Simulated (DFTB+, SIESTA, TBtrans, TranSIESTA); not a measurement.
# Green-function transport: 2,6-naphthalenedithiolate between two Ag chains (relaxed at zero bias, lead layers held), part 3 of 5

Aim: how much does the transmission of 2,6-naphthalenedithiolate between two Ag chains (relaxed at zero bias, lead layers held) hang on the level of theory, and what does each level cost? The current runs along the third cell vector; the first and last atoms are layers of the leads.

SIESTA 5.4.2, TranSIESTA 5.4.2, TBtrans 5.4.2, DFTB+ 25.1 and DFTB+ 25.1, with a numpy script; PBE, numerical atomic orbitals (DZP), PseudoDojo norm-conserving files converted to PSML; other levels are named step by step (the session's first sound run).

So far. Step 3 (Bulk run of the lead): SIESTA lists orbital radii in bohr. The longest on the lead's atoms, 6.90 bohr, is 3.65 Å, so two such orbitals overlap up to 7.30 Å; the nearest atoms of layers two apart are 10.64 Å apart. The projectors of the pseudopotentials let the Hamiltonian reach a little farther than the overlap. Step 4 (The junction at zero bias, case PBE, DZP): The open region is not held to a fixed charge; it ends 0.024 electron over neutrality, which is small.

### 5. Transmission at zero bias, case PBE, DZP

This step: PBE, numerical atomic orbitals (DZP), PseudoDojo norm-conserving files converted to PSML; open system by non-equilibrium Green functions (TBtrans 5.4.2).

T(E) comes from the Green function of the saved Hamiltonian with both leads attached, energy by energy.

TBT.fdf

```
TS.Voltage 0 eV
%block TBT.k
  1 0 0 0.0
  0 1 0 0.0
  0 0 1 0.0
%endblock TBT.k
%block TBT.Contour.line
  from -2.0125 eV to 2.0125 eV
  delta 0.025 eV
  method mid-rule
%endblock TBT.Contour.line
TBT.T.Bulk true
TBT.DOS.Gf true
TBT.T.Eig 3
TBT.Elecs.Eta 0.0001 eV
TBT.DOS.A true
TBT.Current.Orb true
%include DEV.fdf
```

Started as:

```sh
OMP_NUM_THREADS=1 mpirun -n 2 tbtrans TBT.fdf > dzp.tbt0.out
```

The log of the run:

```text
[set-up: chosen lines alone; mixer, timer, moment and ruler lines and repeats of a warning are left out throughout]
                           *  WELCOME TO TBtrans  *
reinit: Reading from file TBT.fdf
reinit: System Label: DEV
tbt: Number of transport k-points = 1
tbt: Electronic temperature (reference)             =  300.0000 K
tbt: No applied bias
tbt:           >> Electrodes <<
tbt: >> Left
tbt:   Chemical shift                               =    0.000000 eV
tbt:   Electronic temperature                       =  300.000000 K
tbt:   Electrode self-energy imaginary Eta          =  0.1000E-03 eV
tbt: >> Right
tbt:   Chemical shift                               =    0.000000 eV
tbt:   Electronic temperature                       =  300.000000 K
tbt:   Electrode self-energy imaginary Eta          =  0.1000E-03 eV
ts:              >> TBtrans contour <<
 Left principal cell is perfect!
 Right principal cell is perfect!
Region (22): [A]-device
  [ 4 -- 25 ]
  [ 1 -- 3 ]
  [ 4 -- 5 ]
  [ 26 -- 28 ]
  [ 24 -- 25 ]
Region (4): [TRI] device region
tbt: [memory] sum of electrode and sparse: 2.343 MB
tbt: Estimated file size of DEV.TBT.nc: 24.443 MB
[...]
Currents (ensure entire Fermi function window):
Left -> Right, V [V] / I [A]:  0.00000     V /  0.00000     A
Left -> Right, V [V] / P [W]:  0.00000     V /  0.00000     W
```

Run time: 3.8 s. Hardware: 2 MPI ranks of Intel Xeon Platinum 8559C (Emerald Rapids), shared host; peak memory 0.23 GiB.

Numbers from this step:

```
transmission at the Fermi level : 0.8072
open channels of the lead       : 0.9997
conductance                     : 0.5252 G₀
thermopower                     : 27.29 μV/K
```

One spin; set to 0 where a lead has no channel. Transmission against energy, zero at the Fermi level:

| energy (eV) | transmission |
| --- | --- |
| -2.000 | 0.00710 |
| -1.900 | 0.00836 |
| -1.800 | 0.00724 |
| -1.700 | 0.00509 |
| -1.600 | 7.6e-4 |
| -1.500 | 4.5e-4 |
| -1.400 | 0 |
| -1.300 | 0 |
| -1.200 | 0 |
| -1.100 | 8.6e-4 |
| -1.000 | 0.00436 |
| -0.900 | 0.00364 |
| -0.800 | 0.0177 |
| -0.700 | 3.9e-4 |
| -0.600 | 8.4e-4 |
| -0.500 | 0.00209 |
| -0.400 | 0.00466 |
| -0.300 | 0.0105 |
| -0.200 | 0.0278 |
| -0.100 | 0.129 |
| -0.025 | 0.931 |
| 0.000 | 0.807 |
| 0.100 | 0.0767 |
| 0.200 | 0.0238 |
| 0.300 | 0.0114 |
| 0.400 | 0.00673 |
| 0.500 | 0.00447 |
| 0.600 | 0.00322 |
| 0.700 | 0.00247 |
| 0.800 | 0.00198 |
| 0.900 | 0.00166 |
| 1.000 | 0.00143 |
| 1.100 | 0.00128 |
| 1.200 | 0.00118 |
| 1.300 | 0.00112 |
| 1.400 | 0.00110 |
| 1.500 | 0.00112 |
| 1.600 | 0.00117 |
| 1.700 | 0.00128 |
| 1.800 | 0.00148 |
| 1.900 | 0.00183 |
| 2.000 | 0.00250 |

Mulliken DOS an atom, one spin over height of the atomic layer and energy from the Fermi level.

log10 of the mean of each cell in states/eV. Values, 12 rows by 14 columns:
```
-1.1 -0.9 -1.6 -2.5 -2.7 -2.6 -2.8 -2.8 -2.5 -2.6 -3.5 -1.6 -0.9 -1.1
-1.2 -0.9 -1.6 -2.6 -2.9 -2.7 -3.0 -3.0 -2.7 -2.6 -3.6 -1.6 -0.9 -1.2
-1.2 -0.9 -1.5 -2.7 -2.9 -2.7 -3.1 -3.1 -2.7 -2.7 -3.6 -1.5 -0.9 -1.2
-1.1 -0.8 -1.4 -2.6 -2.8 -2.6 -3.0 -3.0 -2.6 -2.6 -3.5 -1.4 -0.8 -1.1
-0.9 -0.8 -1.3 -2.5 -2.6 -2.5 -2.8 -2.8 -2.4 -2.5 -3.4 -1.3 -0.8 -0.9
-0.7 -0.8 -0.6 -1.5 -1.5 -1.8 -1.7 -1.7 -1.4 -1.5 -2.6 -0.6 -0.8 -0.7
-0.5 -0.6 -0.2 -1.2 -1.1 -1.5 -1.4 -1.4 -1.1 -1.2 -2.3 -0.2 -0.6 -0.5
-0.3 -0.9 -0.9 -2.5 -2.6 -2.3 -2.8 -2.8 -2.3 -2.5 -3.1 -0.9 -0.9 -0.3
-0.4 -0.8 -0.3 -2.0 -1.4 -1.6 -1.9 -1.9 -1.3 -2.0 -2.5 -0.3 -0.8 -0.4
-1.6 -1.4 -1.2 -3.0 -2.6 -2.6 -3.0 -3.0 -2.5 -2.9 -3.5 -1.2 -1.4 -1.6
-0.3 -1.1 -1.9 -2.8 -3.1 -2.6 -3.1 -3.1 -2.7 -2.8 -3.7 -1.9 -1.1 -0.3
 0.4 -0.5 -1.2 -2.1 -2.5 -2.1 -2.5 -2.5 -2.2 -2.1 -3.3 -1.2 -0.5  0.4
```
Columns: height of the atomic layer (Å) from 9.29 to 26.4 (not evenly spaced); rows upwards: energy from the Fermi level (eV) from -2 to 2.

One spin. Table of open channels of the lead by energy, zero at the Fermi level:

| energy (eV) | open channels of the lead |
| --- | --- |
| -2.000 | 3.00 |
| -1.900 | 3.00 |
| -1.800 | 3.00 |
| -1.700 | 3.00 |
| -1.600 | 0.999 |
| -1.500 | 0.998 |
| -1.400 | 7.3e-8 |
| -1.300 | 3.6e-9 |
| -1.200 | 1.5e-8 |
| -1.100 | 0.992 |
| -1.000 | 0.999 |
| -0.900 | 0.999 |
| -0.800 | 0.999 |
| -0.700 | 0.999 |
| -0.600 | 0.999 |
| -0.500 | 0.999 |
| -0.400 | 1.000 |
| -0.300 | 1.000 |
| -0.200 | 1.000 |
| -0.100 | 1.000 |
| 0.000 | 1.000 |
| 0.100 | 1.000 |
| 0.200 | 1.000 |
| 0.300 | 1.000 |
| 0.400 | 1.000 |
| 0.500 | 1.000 |
| 0.600 | 1.000 |
| 0.700 | 1.000 |
| 0.800 | 1.000 |
| 0.900 | 1.000 |
| 1.000 | 1.000 |
| 1.100 | 1.000 |
| 1.200 | 1.000 |
| 1.300 | 1.000 |
| 1.400 | 1.000 |
| 1.500 | 1.000 |
| 1.600 | 1.000 |
| 1.700 | 1.000 |
| 1.800 | 1.000 |
| 1.900 | 1.000 |
| 2.000 | 1.000 |

The density of states, device has structure finer than the step of the table below, so its rows give means over 0.2 eV, whole bins alone (the curve runs from -2 to 2 eV). Peaks (eV: height): -1.18: 2.43, -0.82: 7.06, -0.03: 9.88.

One spin; device region. The density of states, device by energy, zero at the Fermi level; means over each step:

| energy (eV) | density of states, device (states/eV) |
| --- | --- |
| -1.8 | 5.30 |
| -1.6 | 2.45 |
| -1.4 | 0.153 |
| -1.2 | 0.342 |
| -1.0 | 1.01 |
| -0.8 | 2.77 |
| -0.6 | 1.66 |
| -0.4 | 1.54 |
| -0.2 | 1.62 |
| 0.0 | 4.89 |
| 0.2 | 1.10 |
| 0.4 | 0.747 |
| 0.6 | 0.620 |
| 0.8 | 0.548 |
| 1.0 | 0.506 |
| 1.2 | 0.482 |
| 1.4 | 0.471 |
| 1.6 | 0.470 |
| 1.8 | 0.477 |

Table of eigenchannel transmission by energy, zero at the Fermi level:

| energy (eV) | channel 1 | channel 2 | channel 3 |
| --- | --- | --- | --- |
| -2.000 | 0.00699 | 8.7e-5 | 2.1e-5 |
| -1.800 | 0.00717 | 3.6e-5 | 3.6e-5 |
| -1.600 | 7.6e-4 | 4.7e-11 | 1.9e-11 |
| -1.400 | 6.5e-11 | 1.4e-12 | 1.2e-14 |
| -1.200 | 7.8e-8 | 5.4e-13 | 9.6e-16 |
| -1.000 | 0.00436 | 7.5e-13 | 5.6e-17 |
| -0.800 | 0.0177 | 5.5e-12 | 1.5e-17 |
| -0.600 | 8.4e-4 | 1.5e-13 | 2.2e-18 |
| -0.400 | 0.00466 | 3.5e-15 | 1.5e-18 |
| -0.200 | 0.0278 | 3.2e-16 | 5.6e-18 |
| 0.000 | 0.807 | 2.5e-16 | 1.1e-16 |
| 0.200 | 0.0238 | 1.1e-17 | 1.0e-17 |
| 0.400 | 0.00673 | 7.2e-18 | 2.0e-18 |
| 0.600 | 0.00322 | 4.8e-18 | 8.7e-19 |
| 0.800 | 0.00198 | 2.8e-18 | 1.5e-18 |
| 1.000 | 0.00143 | 2.2e-18 | 8.7e-19 |
| 1.200 | 0.00118 | 3.3e-18 | 2.0e-18 |
| 1.400 | 0.00110 | 2.2e-18 | 2.0e-18 |
| 1.600 | 0.00117 | 2.2e-18 | 1.3e-18 |
| 1.800 | 0.00148 | 3.5e-18 | 1.1e-18 |
| 2.000 | 0.00250 | 3.5e-18 | 1.3e-18 |

The conductance is 0.525 G0. That is a thermal mean; T at the Fermi level itself gives 0.807 G0. At the Fermi level one eigenchannel carries it, with T = 0.81. By hand: With G0 = 2e²/h = 77.48 µS, G = 0.525 × 77.48 µS = 40.7 µS, a resistance of 24.6 kΩ. The shot noise follows from the channels: F = ΣT(1 − T)/ΣT = 0.156 / 0.807 = 0.19.

### 6. Self-consistent junction, 0 V, case basis SZP

This step: PBE, numerical atomic orbitals (SZP), PseudoDojo norm-conserving files converted to PSML; open system by non-equilibrium Green functions (TranSIESTA 5.4.2).

Changed here: basis SZP. A smaller basis is cheaper as a rule and a larger one more complete; the conductance shows what that is worth. The electrode was run again at this level first.

DEV.fdf

```
SystemLabel DEV
NumberOfAtoms 28
NumberOfSpecies 4
%block ChemicalSpeciesLabel
  1 47 Ag
  2 16 S
  3 1 H
  4 6 C
%endblock ChemicalSpeciesLabel
LatticeConstant 1.0 Ang
%block LatticeVectors
  12.567940 0.000000 0.000000
  0.000000 9.006822 0.000000
  0.000000 0.000000 35.692027
%endblock LatticeVectors
AtomicCoordinatesFormat Ang
%block AtomicCoordinatesAndAtomicSpecies
  6.283970 4.503411 1.330000 1
  6.283970 4.503411 3.990000 1
  6.283970 4.503411 6.650000 1
  6.059550 4.502510 9.285539 1
  6.333703 5.094437 11.876130 1
  5.001604 5.799935 13.699238 2
  7.582773 5.632013 15.327449 3
  5.395289 5.659225 15.395644 4
  3.239215 5.709375 15.835121 3
  6.689957 5.635205 15.987813 4
  4.250528 5.678724 16.290001 4
  9.070683 5.696395 17.372733 3
  6.863764 5.641949 17.403127 4
  4.398519 5.671168 17.670933 4
  8.169420 5.671166 18.021076 4
  5.704174 5.641950 18.288892 4
  3.497247 5.696400 18.319289 3
  8.317412 5.678726 19.402034 4
  5.877989 5.635210 19.704211 4
  9.328724 5.709376 19.856898 3
  7.172641 5.659232 20.296377 4
  4.985163 5.632020 20.364579 3
  7.566321 5.799946 21.992792 2
  6.234246 5.094435 23.815880 1
  6.508389 4.502507 26.406490 1
  6.283970 4.503411 29.042027 1
  6.283970 4.503411 31.702027 1
  6.283970 4.503411 34.362027 1
%endblock AtomicCoordinatesAndAtomicSpecies
XC.Functional GGA
XC.Authors PBE
PAO.BasisSize SZP
PAO.EnergyShift 0.01 Ry
PAO.SplitNorm 0.15
Mesh.Cutoff 300 Ry
ElectronicTemperature 300 K
Spin non-polarized
MaxSCFIterations 200
SCF.MustConverge true
SCF.DM.Tolerance 0.002
SCF.H.Tolerance 0.03 eV
TS.SCF.DM.Tolerance 0.0001
TS.SCF.H.Tolerance 2.205e-04 Ry
SCF.Mixer.Method Pulay
SCF.Mixer.Weight 0.1
SCF.Mixer.History 10
WriteMullikenPop 1
%block kgrid.MonkhorstPack
  1 0 0 0.0
  0 1 0 0.0
  0 0 5 0.0
%endblock kgrid.MonkhorstPack
%block TS.Elecs
  Left
  Right
%endblock TS.Elecs
%block TS.Elec.Left
  HS ELEC.TSHS
  chemical-potential Left
  semi-inf-direction -A3
  electrode-position 1
  bulk true
  Eta 0.0001 eV
  Out-of-core true
  tbt.Out-of-core false
%endblock TS.Elec.Left
%block TS.Elec.Right
  HS ELEC.TSHS
  chemical-potential Right
  semi-inf-direction +A3
  electrode-position end -1
  bulk true
  Eta 0.0001 eV
  Out-of-core true
  tbt.Out-of-core false
%endblock TS.Elec.Right
%block TS.ChemPots
  Left
  Right
%endblock TS.ChemPots
%block TS.ChemPot.Left
  mu V/2
  contour.eq
    begin
      C-Left
      T-Left
    end
%endblock TS.ChemPot.Left
%block TS.Contour.C-Left
  part circle
  from -110.0 eV + V/2 to -10 kT + V/2
  points 40
  method g-legendre
%endblock TS.Contour.C-Left
%block TS.Contour.T-Left
  part tail
  from prev to inf
  points 10
  method g-fermi
%endblock TS.Contour.T-Left
%block TS.ChemPot.Right
  mu -V/2
  contour.eq
    begin
      C-Right
      T-Right
    end
%endblock TS.ChemPot.Right
%block TS.Contour.C-Right
  part circle
  from -110.0 eV - V/2 to -10 kT - V/2
  points 40
  method g-legendre
%endblock TS.Contour.C-Right
%block TS.Contour.T-Right
  part tail
  from prev to inf
  points 10
  method g-fermi
%endblock TS.Contour.T-Right
TS.Elecs.Neglect.Principal true
TS.Contours.Eq.Pole 2.5 eV
%block TS.Contours.nEq
  neq
%endblock TS.Contours.nEq
%block TS.Contour.nEq.neq
  part line
  from -|V|/2 - 5 kT to |V|/2 + 5 kT
  delta 0.02 eV
  method mid-rule
%endblock TS.Contour.nEq.neq
SaveElectrostaticPotential true
DM.UseSaveDM true
SolutionMethod transiesta
TS.Voltage 0 eV
TS.SCF.dQ.Converge false
TS.Contours.nEq.Eta 0.005 eV
```

Started as:

```sh
OMP_NUM_THREADS=1 mpirun -n 2 siesta DEV.fdf > szp.scf0.out
```

The log of the run:

```text
[...]
initatomlists: Number of atoms, orbitals, and projectors:     28   262   326
siesta: k-grid: Number of k-points = 3
ts: Voltage                                         =    0.0000 Volts
Attempting to read DM, EDM from TSDE file... Failed...
Attempting to read DM from file... Failed...
InitMesh: MESH = 144 x 96 x 384 = 5308416
[...]
iscf     Eharris(eV)        E_KS(eV)     FreeEng(eV)     dDmax    Ef(eV) dHmax(eV)
[...]
ts-scf:   11   -52911.810605   -52911.821942   -52911.821942  0.000574 -3.607522  0.001552
[...]
ts-q:   133.632    56.576     0.411    56.576     0.411  0.158E-01
ts-scf:   14   -52911.820211   -52911.820407   -52911.820407  0.000063 -3.607522  0.000306
[...]
SCF Convergence by DM+H criterion
max |DM_out - DM_in|         :     0.0000628022
max |H_out - H_in|      (eV) :     0.0003059246
     Q(TS) - Q(dev)          :     0.0158405288
SCF cycle converged after 14 iterations
Total charge                  [Q]  :    248.01584
Excess charge                [dQ]  :  1.58405E-02
siesta:         Total =  -44461.084510
siesta:         Fermi =      -3.607522
dhscf: Vacuum level (max, mean) =    2.187880    0.491024 eV
Job completed
```

The job ended after 87 s (2 MPI ranks; peak memory 1.1 GiB).

This step gave:

```yaml
orbitals: 262
excess_charge_of_the_open_region: 0.0158 e
```

The open region is not held to a fixed charge; it ends 0.016 electron over neutrality, which is small. The largest force on an atom between the electrode layers and over 3 Å from them is 1.6 eV/Å.

### 7. Transmission at zero bias, case basis SZP

This step: PBE, numerical atomic orbitals (SZP), PseudoDojo norm-conserving files converted to PSML; open system by non-equilibrium Green functions (TBtrans 5.4.2).

TBT.fdf is that of step 5.

Started as:

```sh
OMP_NUM_THREADS=1 mpirun -n 2 tbtrans TBT.fdf > szp.tbt0.out
```

The log of the run:

```text
[set-up: chosen lines alone; mixer, timer, moment and ruler lines and repeats of a warning are left out throughout]
                           *  WELCOME TO TBtrans  *
reinit: Reading from file TBT.fdf
reinit: System Label: DEV
tbt: Number of transport k-points = 1
tbt: Electronic temperature (reference)             =  300.0000 K
tbt: No applied bias
tbt:           >> Electrodes <<
tbt: >> Left
tbt:   Chemical shift                               =    0.000000 eV
tbt:   Electronic temperature                       =  300.000000 K
[...]
tbt:   Electronic temperature                       =  300.000000 K
tbt:   Electrode self-energy imaginary Eta          =  0.1000E-03 eV
ts:              >> TBtrans contour <<
 Left principal cell is perfect!
 Right principal cell is perfect!
Region (22): [A]-device
  [ 4 -- 25 ]
  [ 1 -- 3 ]
  [ 4 -- 5 ]
  [ 26 -- 28 ]
  [ 24 -- 25 ]
Region (4): [TRI] device region
tbt: [memory] sum of electrode and sparse: 1.229 MB
tbt: Estimated file size of DEV.TBT.nc: 12.960 MB
[...]
Currents (ensure entire Fermi function window):
Left -> Right, V [V] / I [A]:  0.00000     V /  0.00000     A
Left -> Right, V [V] / P [W]:  0.00000     V /  0.00000     W
```

Wall time 1.9 s (2 MPI ranks); peak memory 0.24 GiB.

One spin; set to 0 where a lead has no channel. Transmission against energy, zero at the Fermi level:

| energy (eV) | transmission |
| --- | --- |
| -2.000 | 0.00706 |
| -1.900 | 0.00686 |
| -1.800 | 0.00750 |
| -1.700 | 0.00628 |
| -1.600 | 3.0e-4 |
| -1.525 | 0.728 |
| -1.500 | 0.0730 |
| -1.400 | 0.0196 |
| -1.300 | 0.0168 |
| -1.200 | 0.0136 |
| -1.100 | 0.0199 |
| -1.050 | 0.216 |
| -1.000 | 0 |
| -0.900 | 0.00631 |
| -0.800 | 0.0184 |
| -0.750 | 0.314 |
| -0.700 | 0.00709 |
| -0.600 | 2.2e-4 |
| -0.500 | 4.4e-4 |
| -0.400 | 0.00188 |
| -0.300 | 0.00684 |
| -0.200 | 0.0260 |
| -0.100 | 0.185 |
| -0.025 | 0.876 |
| 0.000 | 0.434 |
| 0.100 | 0.0574 |
| 0.200 | 0.0211 |
| 0.300 | 0.0110 |
| 0.400 | 0.00682 |
| 0.500 | 0.00471 |
| 0.600 | 0.00351 |
| 0.700 | 0.00277 |
| 0.800 | 0.00230 |
| 0.900 | 0.00200 |
| 1.000 | 0.00181 |
| 1.100 | 0.00170 |
| 1.200 | 0.00166 |
| 1.300 | 0.00170 |
| 1.400 | 0.00182 |
| 1.500 | 0.00208 |
| 1.600 | 0.00259 |
| 1.700 | 0.00365 |
| 1.800 | 0.00644 |
| 1.900 | 0.0197 |
| 2.000 | 0.998 |

The conductance is 0.434 G0, 17 % under that of the case PBE, DZP. At the Fermi level one eigenchannel carries it, with T = 0.43.

(Continued in part 4 of 5.)

[Logs are printed without paths, hosts, clocks, repeated set-up lines and the standing remarks that a program may print on its own settings, such as how far it seeks lower states.]

[Hosts, paths, dates, database ids (printed as entryN), source tags and the programs' standing remarks are cut or masked in the printed files.]

[The hand estimate by Mott's formula is printed only where it lies within 25 % of the full integral.]
